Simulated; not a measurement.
# CaH2S2 (built on the sites of a database entry of CaH2O2): cost and accuracy of phonon frequencies, part 3 of 3

Wanted: the same phonon run on CaH2S2 (built on the sites of a database entry of CaH2O2) at several levels of theory.

DFT PBEsol, scalar-relativistic, plane waves, PAW (the session's first sound run).

So far, highest optical mode at the zone centre (no LO-TO term) (cm⁻¹): step 5 (phonons at this level, cutoff 420 eV, level PBEsol, PAW) 2563; step 7 (LDA, PAW, cell volume -6.8 %) 2527.

The structure was built from a prototype and need not be the compound's stable phase.

### Step 8. Relaxation at the next level, cutoff 420 eV, level PBE, PAW

PBE is the common GGA; it tends to give cells a little large. The cell is relaxed at this level first, starting from the base cell; the level goes from PBEsol, PAW to PBE, PAW.

This step: DFT PBE, scalar-relativistic, plane waves, PAW.

input.yaml reads:

```yaml
crystal:
  lattice:
    - [4.3236979158, 0.0, 0.0]
    - [-2.1618489579, 3.7444322334, 0.0]
    - [0.0, 0.0, 5.7849609354]
  atoms:
    - { symbol: Ca, position: [0.0, 0.0, 0.0] }
    - { symbol: H, position: [0.3333333333, 0.6666666667, 0.5379720929] }
    - { symbol: H, position: [0.6666666667, 0.3333333333, 0.4620279071] }
    - { symbol: S, position: [0.3333333333, 0.6666666667, 0.7727854333] }
    - { symbol: S, position: [0.6666666667, 0.3333333333, 0.2272145667] }
kpoints:
  mp_grid: { grid: [6, 6, 4] }
hamiltonian:
  xc: pbe
scf:
  occupations: { method: fixed }
output:
  forces: true
  stress: true
  eigenvalues: true
relax:
  adjacent_minimum: "off"
  f_tol: 0.001
  max_steps: 60
  cell: { stress_tol: 0.01 }
```

The run is started by

```console
$ dft run input.yaml --threads 8 --pin off --max-ram 14336MiB --backend cpu --events-out ev --progress --plain --runs-dir out
```

Numbers of over 12 decimals in the logs are rounded to 6 here.

What it wrote:

```text
[...]
Crystal: 5 atoms, lattice volume = 93.657 Å³
Basis set: ecut = 420 eV, 1825 PW (Γ), exchange–correlation on 60×60×80 points (8 copies of the dense FFT grid, shifted against one another)
Bands: 17, of which v1, the nominal top of the filled ones, is band 12 counted from 1 (11 counted from 0)
Symmetry: 12 space group operations
[...]
k-points: 24 of 144
[...]
cell:  # Å, volume = 104.5708 Å³
    - [4.405841, 0, 0.0]
    - [-2.202921, 3.815570, 0]
    - [0.0, 0, 6.220453]
  atoms:
    - { symbol: Ca, position: [0, 0, 2.39894235463059e-19] }
    - { symbol: H, position: [0.333333, 0.666667, 0.570351] }
    - { symbol: H, position: [0.666667, 0.333333, 0.429649] }
    - { symbol: S, position: [0.333333, 0.666667, 0.787701] }
    - { symbol: S, position: [0.666667, 0.333333, 0.212299] }
[key lines of the parts left out:]
SCF converged after 6 iterations
Free energy (F): -3657.308842 eV
Fermi energy:    1.830188 eV
P = ⅓ Tr σ = 0.0000 GPa (0.000 kbar)
```

The job ended after 5.7 s (8 threads of Arm Neoverse V2, shared host; peak memory 0.44 GiB).

Relaxation path:

```csv
step,energy less that of the first step (eV),largest force component (eV/Å),pressure (GPa),volume (Å³)
1,0.0000,0.2391,1.55,93.66
2,-0.0340,0.0620,-0.36,102.18
3,-0.0352,0.0991,0.18,103.09
4,-0.0396,0.0197,0.04,102.72
5,-0.0405,0.0142,0.03,103.21
6,-0.0402,0.1012,-0.15,104.18
7,-0.0407,0.0020,0.01,103.66
8,-0.0406,0.0003,0.00,104.13
9*,-0.0442,0.0020,0.03,104.13
10,-0.0442,0.0024,0.01,104.48
11,-0.0442,0.0024,-0.01,104.59
12,-0.0442,0.0000,0.00,104.57
13*,-0.0443,0.0001,0.00,104.57
```

Relaxation steps marked * repeat the geometry before them on a plane-wave basis chosen anew for their cell, so energy and pressure can jump there. Relaxation step 6 was tried and not accepted.

The run keeps the 12 symmetry operations that it works with, so distortions that break them were not tested.

```csv
"conventional cell, symmetrised",before,after,change
a (Å),4.324,4.406,+1.9 %
b (Å),4.324,4.406,+1.9 %
c (Å),5.785,6.220,+7.5 %
volume (Å³/atom),18.73,20.91,+11.7 %
```

The atoms that moved most (Å, as changes of fractional coordinates times the final cell):

```csv
atom,dx,dy,dz,length
H3,0.000,0.000,-0.201,0.201
H2,0.000,0.000,0.201,0.201
S5,0.000,0.000,-0.093,0.093
S4,0.000,0.000,0.093,0.093
```

Final coordinates:

```xyz
5
Lattice="4.4058 0.0000 0.0000 -2.2029 3.8156 0.0000 0.0000 0.0000 6.2205" Properties=species:S:1:pos:R:3 pbc="T T T"
Ca    0.0000    0.0000    0.0000
H     0.0000    2.5437    3.5478
H     2.2029    1.2719    2.6726
S     0.0000    2.5437    4.8999
S     2.2029    1.2719    1.3206
```

The volume is 20.91 Å³/atom, +11.7 % against the base level.

The cell grew by 11.7 % in volume. First to last step the energy falls by 0.044 eV, across changes of basis; the largest move, 0.20 Å, is that of H3 and 1 other atom alike.

### Step 9. Phonons at this level, cutoff 420 eV, level PBE, PAW

Phonons at this level's own cell.

input.yaml reads:

```yaml
crystal:
  lattice:
    - [4.4058412821, 0.0, 0.0]
    - [-2.2029206411, 3.8155704753, 0.0]
    - [0.0, 0.0, 6.2204534348]
  atoms:
    - { symbol: Ca, position: [0.0, 0.0, 0.0] }
    - { symbol: H, position: [0.3333333333, 0.6666666667, 0.5703508064] }
    - { symbol: H, position: [0.6666666667, 0.3333333333, 0.4296491936] }
    - { symbol: S, position: [0.3333333333, 0.6666666667, 0.787700877] }
    - { symbol: S, position: [0.6666666667, 0.3333333333, 0.212299123] }
kpoints:
  mp_grid: { grid: [6, 6, 4] }
hamiltonian:
  xc: pbe
scf:
  occupations: { method: fixed }
output:
  eigenvalues: true
phonons:
  method: dfpt
  dielectric: true
  rigid_motions: translations
  raman: true
```

What it wrote:

```text
[...]
Crystal: 5 atoms, lattice volume = 104.571 Å³
Basis set: ecut = 420 eV, 2103 PW (Γ), exchange–correlation on 60×60×90 points (8 copies of the dense FFT grid, shifted against one another)
Bands: 17, of which v1, the nominal top of the filled ones, is band 12 counted from 1 (11 counted from 0)
Symmetry: 12 space group operations
k-points: 47 of 144 (irreducible under 2 space group operations, time reversal used)
[...]
192.73      1             0.0000                19.9456           0.075
        200.39      2             8.0984                 0.0000               —
        256.93      1             2.4380                 0.0000               —
        286.96      2             3.9258                 0.0000               —
        445.89      2             0.0000                56.3335           0.750
       2604.55      1             0.0000              3735.6915           0.110
       2610.66      1             1.1739                 0.0000               —
[key lines of the parts left out:]
SCF converged after 8 iterations
Free energy (F): -3657.308842 eV
Fermi energy:    1.830191 eV
```

The job ended after 92 s (8 threads; peak memory 1.8 GiB).

Without the LO-TO term. Patterns of degenerate modes are one choice out of their space. The modes at Γ (shares of kinetic energy by element, %):

```csv
mode,frequency (cm⁻¹),symmetry,Ca %,H %,S %
1,0.0,acoustic,38,2,60
2,0.0,acoustic,38,2,60
3,0.0,acoustic,38,2,60
4,144.1,Eg,0,1,99
5,144.1,Eg,0,1,99
6,192.7,A1g,0,3,97
7,200.4,Eu,55,19,26
8,200.4,Eu,55,19,26
9,222.5,A2u,62,1,37
10,287.0,Eu,7,79,14
11,287.0,Eu,7,79,14
12,445.9,Eg,0,99,1
13,445.9,Eg,0,99,1
14,2604.6,A1g,0,97,3
15,2609.2,A2u,0,97,3
```

The highest optical mode at the zone centre (no LO-TO term) is 2609.2 cm⁻¹, +46.4 cm⁻¹ against the base run, at a volume +11.7 % from the base. Acoustic zeros apart, the lowest mode solved is real, 144 cm⁻¹.

### Step 10. Relaxation at the next level, cutoff 500 eV, level r2SCAN, PAW

The meta-GGA r2SCAN uses the kinetic energy density and often gives cells nearer experiment than a GGA. The cell is relaxed at this level first, starting from the base cell; the level goes from PBEsol, PAW to r2SCAN, PAW, with a cutoff of 500 eV.

This step: DFT r2SCAN, scalar-relativistic, plane waves, PAW.

input.yaml reads:

```yaml
crystal:
  lattice:
    - [4.3236979158, 0.0, 0.0]
    - [-2.1618489579, 3.7444322334, 0.0]
    - [0.0, 0.0, 5.7849609354]
  atoms:
    - { symbol: Ca, position: [0.0, 0.0, 0.0] }
    - { symbol: H, position: [0.3333333333, 0.6666666667, 0.5379720929] }
    - { symbol: H, position: [0.6666666667, 0.3333333333, 0.4620279071] }
    - { symbol: S, position: [0.3333333333, 0.6666666667, 0.7727854333] }
    - { symbol: S, position: [0.6666666667, 0.3333333333, 0.2272145667] }
kpoints:
  mp_grid: { grid: [6, 6, 4] }
hamiltonian:
  xc: r2scan
scf:
  occupations: { method: fixed }
output:
  forces: true
  stress: true
  eigenvalues: true
relax:
  adjacent_minimum: "off"
  f_tol: 0.001
  max_steps: 60
  cell: { stress_tol: 0.01 }
```

What it wrote:

```text
[...]
Crystal: 5 atoms, lattice volume = 93.657 Å³
Basis set: ecut = 500 eV, 2367 PW (Γ), exchange–correlation on 128×128×180 points (64 copies of the dense FFT grid, shifted against one another)
Bands: 17, of which v1, the nominal top of the filled ones, is band 12 counted from 1 (11 counted from 0)
Symmetry: 12 space group operations
[...]
k-points: 24 of 144
[...]
cell:  # Å, volume = 98.4382 Å³
    - [4.366572, 0.0, 0]
    - [-2.183286, 3.781562, 0]
    - [0, 0, 5.961450]
  atoms:
    - { symbol: Ca, position: [0, 0, 0] }
    - { symbol: H, position: [0.333333, 0.666667, 0.550703] }
    - { symbol: H, position: [0.666667, 0.333333, 0.449297] }
    - { symbol: S, position: [0.333333, 0.666667, 0.775809] }
    - { symbol: S, position: [0.666667, 0.333333, 0.224191] }
[key lines of the parts left out:]
SCF converged after 6 iterations
Free energy (F): -3670.415780 eV
Fermi energy:    2.020110 eV
P = ⅓ Tr σ = 0.0054 GPa (0.054 kbar)
```

Elapsed: 7.3 s, on 8 threads; peak memory 0.62 GiB.

Step by step:

```csv
step,energy less that of the first step (eV),largest force component (eV/Å),pressure (GPa),volume (Å³)
1,0.0000,0.5457,0.68,93.66
2,0.0005,0.1730,-1.13,98.14
3,-0.0205,0.0340,-0.21,99.37
4,-0.0222,0.0171,-0.08,98.40
5,-0.0225,0.0039,0.01,98.25
6,-0.0225,0.0029,0.01,98.36
7,-0.0225,0.0005,0.00,98.44
8*,-0.0233,0.0002,0.01,98.44
```

Relaxation steps marked * repeat the geometry before them on a plane-wave basis chosen anew for their cell, so energy and pressure can jump there.

The run keeps the 12 symmetry operations that it works with, so distortions that break them were not tested.

```csv
"conventional cell, symmetrised",before,after,change
a (Å),4.324,4.367,+1.0 %
b (Å),4.324,4.367,+1.0 %
c (Å),5.785,5.961,+3.1 %
volume (Å³/atom),18.73,19.69,+5.1 %
```

The atoms that moved most (Å, as changes of fractional coordinates times the final cell):

```csv
atom,dx,dy,dz,length
H2,0.000,0.000,0.076,0.076
H3,0.000,0.000,-0.076,0.076
S4,0.000,0.000,0.018,0.018
S5,0.000,0.000,-0.018,0.018
```

Final coordinates:

```xyz
5
Lattice="4.3666 0.0000 0.0000 -2.1833 3.7816 0.0000 0.0000 0.0000 5.9615" Properties=species:S:1:pos:R:3 pbc="T T T"
Ca    0.0000    0.0000    0.0000
H     0.0000    2.5210    3.2830
H     2.1833    1.2605    2.6785
S     0.0000    2.5210    4.6249
S     2.1833    1.2605    1.3365
```

The volume is 19.69 Å³/atom, +5.1 % against the base level.

The cell grew by 5.1 % in volume. From the first step to the last the energy fell by 0.023 eV, across changes of basis, and the largest move was 0.08 Å (H2 and 1 other atom alike).

### Step 11. Phonons at this level, cutoff 500 eV, level r2SCAN, PAW

Phonons at this level's own cell.

input.yaml reads:

```yaml
crystal:
  lattice:
    - [4.3665718072, 0.0, 0.0]
    - [-2.1832859036, 3.7815621125, 0.0]
    - [0.0, 0.0, 5.96145045]
  atoms:
    - { symbol: Ca, position: [0.0, 0.0, 0.0] }
    - { symbol: H, position: [0.3333333333, 0.6666666667, 0.5507028975] }
    - { symbol: H, position: [0.6666666667, 0.3333333333, 0.4492971025] }
    - { symbol: S, position: [0.3333333333, 0.6666666667, 0.7758085137] }
    - { symbol: S, position: [0.6666666667, 0.3333333333, 0.2241914863] }
kpoints:
  mp_grid: { grid: [6, 6, 4] }
hamiltonian:
  xc: r2scan
scf:
  occupations: { method: fixed }
output:
  eigenvalues: true
phonons:
  method: dfpt
  dielectric: true
  rigid_motions: translations
```

What it wrote:

```text
[...]
Crystal: 5 atoms, lattice volume = 98.438 Å³
Basis set: ecut = 500 eV, 2499 PW (Γ), exchange–correlation on 192×192×270 points (216 copies of the dense FFT grid, shifted against one another)
Bands: 17, of which v1, the nominal top of the filled ones, is band 12 counted from 1 (11 counted from 0)
Symmetry: 12 space group operations
k-points: 47 of 144 (irreducible under 2 space group operations, time reversal used)
[...]
ω (cm⁻¹)  modes    IR ((D/Å)²/amu)
[...]
optical modes at Γ + LO–TO along q̂ = [0.0000, 1.0000, 0.0000]:
      ω (cm⁻¹)  modes    IR ((D/Å)²/amu)
[...]
optical modes at Γ + LO–TO along q̂ = [0.0000, 0.0000, 1.0000]:
      ω (cm⁻¹)  modes    IR ((D/Å)²/amu)
[...]
283.15      2             5.7596
        473.59      2             0.0000
       2676.52      1             0.0000
       2681.76      1             2.2039
[key lines of the parts left out:]
SCF converged after 8 iterations
Free energy (F): -3670.415784 eV
Fermi energy:    2.020110 eV
```

Run time: 50 s. Hardware: 8 threads; peak memory 2.7 GiB; 6.3 min of CPU time.

The highest optical mode at the zone centre (no LO-TO term) is 2678.9 cm⁻¹, +116.1 cm⁻¹ against the base run, at a volume +5.1 % from the base. Acoustic zeros apart, the lowest mode solved is real, 155 cm⁻¹.

### Step 12. Relaxation at the next level, cutoff 979.61 eV, level PBEsol, PseudoDojo NC

Norm-conserving potentials of the PseudoDojo family are used (some regenerated from its inputs), which need a higher cutoff. With all else kept, this tests the treatment of the core. The cell is relaxed at this level first, starting from the base cell; the level goes from PBEsol, PAW to PBEsol, PseudoDojo NC, with a cutoff of 980 eV.

This step: DFT PBEsol, scalar-relativistic, plane waves, PseudoDojo norm-conserving pseudopotentials.

input.yaml reads:

```yaml
crystal:
  lattice:
    - [4.3236979158, 0.0, 0.0]
    - [-2.1618489579, 3.7444322334, 0.0]
    - [0.0, 0.0, 5.7849609354]
  atoms:
    - { symbol: Ca, position: [0.0, 0.0, 0.0] }
    - { symbol: H, position: [0.3333333333, 0.6666666667, 0.5379720929] }
    - { symbol: H, position: [0.6666666667, 0.3333333333, 0.4620279071] }
    - { symbol: S, position: [0.3333333333, 0.6666666667, 0.7727854333] }
    - { symbol: S, position: [0.6666666667, 0.3333333333, 0.2272145667] }
kpoints:
  mp_grid: { grid: [6, 6, 4] }
hamiltonian:
  xc: pbesol
  pseudopotentials: { kind: nc, accuracy: standard }
scf:
  occupations: { method: fixed }
output:
  forces: true
  stress: true
  eigenvalues: true
  write_density: true
  write_potential: true
  elf: true
  volumetric_format: npy
relax:
  adjacent_minimum: "off"
  f_tol: 0.001
  max_steps: 60
  cell: { stress_tol: 0.01 }
```

What it wrote:

```text
[...]
Crystal: 5 atoms, lattice volume = 93.657 Å³
Basis set: ecut = 979.609905 eV, 6521 PW (Γ), exchange–correlation on 90×90×120 points (8 copies of the dense FFT grid, shifted against one another)
Bands: 17, of which v1, the nominal top of the filled ones, is band 12 counted from 1 (11 counted from 0)
Symmetry: 12 space group operations
[...]
k-points: 24 of 144
[...]
cell:  # Å, volume = 93.5720 Å³
    - [4.322941, 0.0, 0.0]
    - [-2.161471, 3.743777, 0]
    - [0.0, 0, 5.781714]
  atoms:
    - { symbol: Ca, position: [0, 0, 0] }
    - { symbol: H, position: [0.333333, 0.666667, 0.538128] }
    - { symbol: H, position: [0.666667, 0.333333, 0.461872] }
    - { symbol: S, position: [0.333333, 0.666667, 0.772769] }
    - { symbol: S, position: [0.666667, 0.333333, 0.227231] }
[key lines of the parts left out:]
SCF converged after 10 iterations
Free energy (F): -1686.973321 eV
Fermi energy:    2.725750 eV
P = ⅓ Tr σ = 0.0000 GPa (0.000 kbar)
```

Wall time 6.7 s (8 threads); peak memory 0.7 GiB.

Little changed from the start: no atom moved by 0.005 Å and no cell edge by 0.1 %.

The volume is 18.71 Å³/atom, -0.1 % against the base level.

### Step 13. Phonons at this level, cutoff 979.61 eV, level PBEsol, PseudoDojo NC

Phonons at this level's own cell.

input.yaml, the sections that differ from step 12:

```yaml
crystal:
  lattice:
    - [4.3229411528, 0.0, 0.0]
    - [-2.1614705764, 3.7437768574, 0.0]
    - [0.0, 0.0, 5.7817138957]
  atoms:
    - { symbol: Ca, position: [0.0, 0.0, 0.0] }
    - { symbol: H, position: [0.3333333333, 0.6666666667, 0.538127925] }
    - { symbol: H, position: [0.6666666667, 0.3333333333, 0.461872075] }
    - { symbol: S, position: [0.3333333333, 0.6666666667, 0.7727689993] }
    - { symbol: S, position: [0.6666666667, 0.3333333333, 0.2272310007] }
output:
  eigenvalues: true
phonons:
  method: dfpt
  dielectric: true
  rigid_motions: translations
  raman: true
# kpoints, hamiltonian, scf: as in step 12
# relax: removed
```

What it wrote:

```text
[...]
Crystal: 5 atoms, lattice volume = 93.572 Å³
Basis set: ecut = 979.609905 eV, 6521 PW (Γ), exchange–correlation on 90×90×120 points (8 copies of the dense FFT grid, shifted against one another)
Bands: 17, of which v1, the nominal top of the filled ones, is band 12 counted from 1 (11 counted from 0)
Symmetry: 12 space group operations
k-points: 47 of 144 (irreducible under 2 space group operations, time reversal used)
[...]
202.73      1             0.0000                22.4474           0.041
        206.04      2             2.0750                 0.0000               —
        250.54      2            11.2344                 0.0000               —
        264.91      1             2.8760                 0.0000               —
        465.52      2             0.0000               225.9936           0.750
       2559.14      1             0.0000              5345.4769           0.076
       2570.13      1             4.1258                 0.0000               —
[key lines of the parts left out:]
SCF converged after 11 iterations
Free energy (F): -1686.973321 eV
Fermi energy:    2.725750 eV
```

It took 2.9 min on 8 threads; peak memory 3.5 GiB.

The highest optical mode at the zone centre (no LO-TO term) is 2564.9 cm⁻¹, +2.2 cm⁻¹ against the base run, at a volume -0.1 % from the base. Acoustic zeros apart, the lowest mode solved is real, 154 cm⁻¹.

### Step 14. The series together

Times are for 8 threads of Arm Neoverse V2, shared host. The runs compared:

```csv
no.,level,highest optical mode at the zone centre (no LO-TO term) (cm⁻¹),volume per atom (Å³),lowest optical zone-centre mode (cm⁻¹),time,memory (GiB)
1,"PBEsol, PAW",2563,18.73,153.5,86 s,1.7
2,"LDA, PAW",2527,17.46,164.0,78 s,1.6
3,"PBE, PAW",2609,20.91,144.1,92 s,1.8
4,"r2SCAN, PAW",2679,19.69,154.9,50 s,2.7
5,"PBEsol, PseudoDojo NC",2565,18.71,153.7,2.9 min,3.5
```

### Step 15. The ladder

All rungs together, with their cost.

Cost is the CPU time of the rung's last relaxation and its phonon run, which differ in method or in what they compute, so the costs are not like for like. Ladder, by row:

```csv
level,volume (Å³/atom),gap on mesh (eV),highest optical mode at Γ (cm⁻¹),"lowest solved mode, acoustic zeros apart (cm⁻¹)",highest frequency (cm⁻¹),zero-point energy (eV/cell),mean ε∞,core-minutes
"PBEsol, PAW",18.73,3.222,2563,153.5,–,–,3.692,11
"LDA, PAW",17.46,2.87,2527,164,–,–,3.995,10.3
"PBE, PAW",20.91,3.644,2609,144.1,–,–,3.268,12.1
"r2SCAN, PAW",19.69,3.901,2679,154.9,–,–,3.258,7.1
"PBEsol, PseudoDojo NC",18.71,3.223,2565,153.7,–,–,3.692,22.7
```

### Step 16. Outcome

| Property | Result |
| --- | --- |
| highest optical mode at the zone centre (no LO-TO term), PBEsol, PAW | 2563 cm⁻¹ |
| highest optical mode at the zone centre (no LO-TO term), LDA, PAW | 2527 cm⁻¹ |
| highest optical mode at the zone centre (no LO-TO term), PBE, PAW | 2609 cm⁻¹ |
| highest optical mode at the zone centre (no LO-TO term), r2SCAN, PAW | 2679 cm⁻¹ |
| highest optical mode at the zone centre (no LO-TO term), PBEsol, PseudoDojo NC | 2565 cm⁻¹ |

In words: Across the rungs the highest optical mode at the zone centre (no LO-TO term) spans 2527 cm⁻¹ (LDA, PAW) to 2679 cm⁻¹ (r2SCAN, PAW), a spread of 5.9 % of the base value, while the cell spans 17.46 (LDA, PAW) to 20.91 Å³/atom (PBE, PAW). The phonon runs cost from 6.3 min (r2SCAN, PAW) to 22 min (PBEsol, PseudoDojo NC) of CPU time. The rungs differ in method, mesh or in what they compute (field response, Raman tensors), so these times are not like for like. The lowest optical mode at Γ spans 144 cm⁻¹ (PBE, PAW) to 164 cm⁻¹ (LDA, PAW). The starting cell was built on a prototype and not taken from a measurement, so the phase need not exist. These are harmonic frequencies at zero temperature: anharmonic shifts, linewidths and thermal expansion are left out.

[Logs are printed without paths, hosts, clocks, repeated set-up lines and the standing remarks that a program may print on its own settings, such as how far it seeks lower states.]

[Hosts, paths, dates, database ids (printed as entryN), source tags and the programs' standing remarks are cut or masked in the printed files.]
